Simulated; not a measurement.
# SnH2 (model cell, started as rutile): phonon inputs changed, part 2 of 2

Aim: a phonon run on SnH2 (model cell, started as rutile) at the usual settings, then tests of other inputs against it.

DFT PBE, scalar-relativistic, plane waves, PAW.

So far. Step 2 (Linear response at the zone centre): Before it was imposed, the acoustic sum rule was missed by 2.4e-5 eV/Å². Small misses are needed for a sound result but don't prove that mesh and cutoff are converged. The lowest optical mode is imaginary, 557.4i cm⁻¹, so the energy falls along it.

The structure was built from a prototype and need not be the compound's stable phase.

## Step 3: Response at finite wavevector (continued)

Frequencies (cm⁻¹) solved at each irreducible wavevector; negative means imaginary. Frequencies by wavevector, by row:

| q in reciprocal lattice units | star | mode 1 | mode 2 | mode 3 | mode 4 | mode 16 | mode 17 | mode 18 |
| --- | --- | --- | --- | --- | --- | --- | --- | --- |
| 0 0 0 | 1 | -557.4 | -342.6 | 0 | 0 | 621.4 | 658.1 | 976.8 |
| 0 0 0.25 | 2 | -463 | -426.4 | -426.4 | -289.8 | 568.8 | 689.7 | 956.8 |
| 0 0 -0.5 | 1 | -804.8 | -804.8 | 65.5 | 65.5 | 552.8 | 825.7 | 825.7 |
| 0 -0.5 0 | 2 | -345.8 | -345.8 | 40.4 | 40.4 | 586.5 | 798.2 | 798.2 |
| 0 -0.5 0.25 | 4 | -382.7 | -382.7 | 41.3 | 41.3 | 564.9 | 841.6 | 841.6 |
| 0 -0.5 -0.5 | 2 | -722.1 | -722.1 | -30.2 | -30.2 | 472.4 | 887.6 | 887.6 |
| -0.5 -0.5 0 | 1 | -442.9 | -442.9 | -4.8 | -4.8 | 522.2 | 871 | 871 |
| -0.5 -0.5 0.25 | 2 | -358.2 | -358.2 | -325.1 | -325.1 | 551.2 | 843.5 | 843.5 |
| -0.5 -0.5 -0.5 | 1 | -793.6 | -793.6 | 48.9 | 48.9 | 534.9 | 838.3 | 838.3 |

Symmetry leaves 9 wavevectors to solve. The lowest mode among them, the acoustic zeros apart, lies at q = (0, 0, -0.5) and is imaginary, 804.8i cm⁻¹, so the energy falls along it.

## Step 4: Test: SCF threshold 1e-05 eV

The change under test: SCF threshold 1e-05 eV. Left out, the threshold of a response run is 1e-10 eV or tighter, since second derivatives need a tighter ground state than energies do; the typed value is looser. Against the base run the input also has a 2×2×2 q mesh and a cap on SCF iterations.

File input.yaml:

```yaml
crystal:
  lattice:
    - [4.8575969519, 0.0, 0.0]
    - [0.0, 4.8575969519, 0.0]
    - [0.0, 0.0, 3.6419952209]
  atoms:
    - { symbol: Sn, position: [0.0, 0.0, 0.0] }
    - { symbol: Sn, position: [0.5, 0.5, 0.5] }
    - { symbol: H, position: [0.3110725174, 0.3110725174, 0.0] }
    - { symbol: H, position: [0.6889274826, 0.6889274826, 0.0] }
    - { symbol: H, position: [0.8110725174, 0.1889274826, 0.5] }
    - { symbol: H, position: [0.1889274826, 0.8110725174, 0.5] }
kpoints:
  mp_grid: { grid: [8, 8, 12] }
hamiltonian:
  xc: pbe
scf:
  occupations: { method: methfessel_paxton, width: 0.2 }
  max_iter: 60
  convergence: { dr2_threshold: 1.0e-05 }
output:
  eigenvalues: true
phonons:
  method: dfpt
  qmesh: [2, 2, 2]
  temperatures: { t_max: 1000, t_step: 50 }
  qpath:
    path:
      - [[0.0, 0.0, 0.0], [0.0, 0.5, 0.0], [0.5, 0.5, 0.0], [0.0, 0.0, 0.0], [0.0, 0.0, 0.5], [0.0, 0.5, 0.5], [0.5, 0.5, 0.5], [0.0, 0.0, 0.5]]
      - [[0.0, 0.5, 0.0], [0.0, 0.5, 0.5]]
      - [[0.5, 0.5, 0.0], [0.5, 0.5, 0.5]]
    npoints: 10
```

On the command line:

```console
$ dft run input.yaml --threads 8 --pin off --max-ram 14336MiB --backend cpu --events-out ev --progress --plain --runs-dir out
```

Numbers of over 12 decimals in the logs are rounded to 6 here.

What it wrote:

```text
[...]
Crystal: 6 atoms, lattice volume = 85.937 Å³
Basis set: ecut = 420 eV, 1665 PW (Γ), exchange–correlation on 72×72×60 points (8 copies of the dense FFT grid, shifted against one another)
Bands: 22, of which v1, the nominal top of the filled ones, is band 16 counted from 1 (15 counted from 0)
Symmetry: 16 space group operations
k-points: 105 of 768
[...]
SCF iter   1: F=—  HF=-12109.071649 eV  |F-HF|=—  |Δ(HF+E_count)|=         —  Δρ=3.14e-3  dr2=1.05e-2  ethr=1.77e-3  ⟨swp⟩=5.8  Hψ=10977  notcnv=0
[...]
SCF iter   5: F=-12109.067719 eV  HF=-12109.067721 eV  |F-HF|=1.59e-6  |Δ(HF+E_count)|=   3.90e-6  S|Δr|=    0.00e0  Δρ=5.31e-5  dr2=1.78e-6  ethr=3.13e-8  ⟨swp⟩=13.9  Hψ=22634  notcnv=0
SCF 1 converged in 5 iterations: F = -12109.067719 eV  dr2 = 1.78e-6
[...]
SCF iter   2: F=-12109.067720 eV  HF=-12109.067720 eV  |F-HF|=3.86e-8  |Δ(HF+E_count)|=   6.74e-7  S|Δr|=    0.00e0  Δρ=2.24e-5  dr2=3.81e-7  ethr=5.44e-9  ⟨swp⟩=5.1  Hψ=8293  notcnv=0
SCF 2 converged in 2 iterations: F = -12109.067720 eV  dr2 = 3.81e-7
[...]
SCF converged after 5 iterations
[...]
Free energy (F): -12109.067719 eV
[...]
Internal energy: -12109.069345 eV  (E = F + TS)
E sigma→0 (E₀):  -12109.068125 eV
Entropy (-TS):   0.001626 eV (0.271 meV/atom)
Fermi energy:    6.895297 eV
[...]
--- Band table (eV; the first three rows and the last of 105) ---
  k-point 0: bands = [... 12 lower, 1.4513, 1.4513, 4.8983, 8.2631, 8.8628, 9.2456, 9.2456, 11.3586, ... 2 higher]
  k-point 1: bands = [... 12 lower, 1.5196, 1.5196, 4.3954, 8.5322, 8.9362, 9.2945, 9.2945, 9.9684, ... 2 higher]
  k-point 2: bands = [... 12 lower, 1.7178, 1.7178, 3.3130, 8.3857, 9.0208, 9.1566, 9.3599, 9.3599, ... 2 higher]
  k-point 104: bands = [... 12 lower, 1.7837, 1.7837, 2.1273, 2.1273, 5.7682, 5.7682, 12.2160, 12.2160, ... 2 higher]
[...]
ASR residual: 8.994e-2 → 0.000e0 eV/Å²; symmetrization residual: 1.089e-7 eV/Å²
  ASR residual per site (eV/Å²): 8.99e-2 8.99e-2 4.27e-3 4.27e-3 4.27e-3 4.27e-3
[...]
--- Phonons (arbitrary-q DFPT): 6 irreducible q on the 2×2×2 mesh ---
[...]
interpolated dispersion: 93 rows × 18 modes
[...]
```

The job ended after 4.4 min (8 threads of Arm Neoverse N1, shared host; peak memory 1.5 GiB).

Numbers from this step:

```yaml
sum_rule_residual_before_enforcement: 0.08994 eV/Å²
lowest_optical_zone_centre_mode: -557.5 cm⁻¹
```

Frequencies (cm⁻¹) solved at each irreducible wavevector; negative means imaginary. Frequencies by wavevector, by row:

```
q in reciprocal lattice units  star  mode 1  mode 2  mode 3  mode 4  mode 16  mode 17  mode 18
                        0 0 0     1  -557.5  -342.7       0       0    621.3    657.9    976.8
                     0 0 -0.5     1  -804.8  -804.8    65.5    65.5    552.6    825.6    825.6
                     0 -0.5 0     2  -345.9  -345.9    40.4    40.4    586.5    798.2    798.2
                  0 -0.5 -0.5     2  -722.1  -722.1   -30.3   -30.3    472.3    887.6    887.6
                  -0.5 -0.5 0     1  -442.9  -442.9      -5      -5    522.2    870.9    870.9
               -0.5 -0.5 -0.5     1  -793.6  -793.6      49      49    534.8    838.3    838.3
```

Patterns of degenerate modes are one choice out of their space. The modes at Γ (shares of kinetic energy by element, %) (negative means imaginary):

```csv
mode,frequency (cm⁻¹),symmetry,Sn %,H %
1,-557.5,B1u,1,99
2,-342.7,A2u,2,98
3,0.0,acoustic,98,2
4,0.0,acoustic,98,2
5,0.0,acoustic,98,2
6,72.1,B1u,99,1
7,97.5,Eu,89,11
8,97.5,Eu,89,11
9,236.9,Eu,11,89
10,236.9,Eu,11,89
11,265.7,B1g,0,100
12,450.4,Eu,1,99
13,450.4,Eu,1,99
14,570.7,Eg,0,100
15,570.7,Eg,0,100
16,621.3,A2g,0,100
17,657.9,B2g,0,100
18,976.8,A1g,0,100
```

With SCF threshold 1e-05 eV the modes at Γ move by up to 0.2 cm⁻¹.

## Step 5: What came out

```yaml
highest_optical_mode_at_the_zone_centre_no_lo_to_term_base: 977 cm⁻¹
lowest_optical_zone_centre_mode_base: -557 cm⁻¹
highest_optical_mode_at_the_zone_centre_no_lo_to_term_scf_threshold_1e_05_ev: 977 cm⁻¹
lowest_optical_zone_centre_mode_scf_threshold_1e_05_ev: -557 cm⁻¹
```

**Reading.** With SCF threshold 1e-05 eV the modes at Γ move by up to 0.2 cm⁻¹. The base run itself has imaginary modes: it ran to its end, but the structure is not a minimum. With no gap, or one that is small against the smearing, the frequencies hang on the k mesh and the smearing, most of all near Kohn anomalies. Spin-orbit coupling is left out, which can matter for the heavy elements here. The starting cell was built on a prototype and not taken from a measurement, so the phase need not exist. These are harmonic frequencies at zero temperature: anharmonic shifts, linewidths and thermal expansion are left out.

[Logs are printed without paths, hosts, clocks, repeated set-up lines and the standing remarks that a program may print on its own settings, such as how far it seeks lower states.]

[Hosts, paths, dates, database ids (printed as entryN), source tags and the programs' standing remarks are cut or masked in the printed files.]
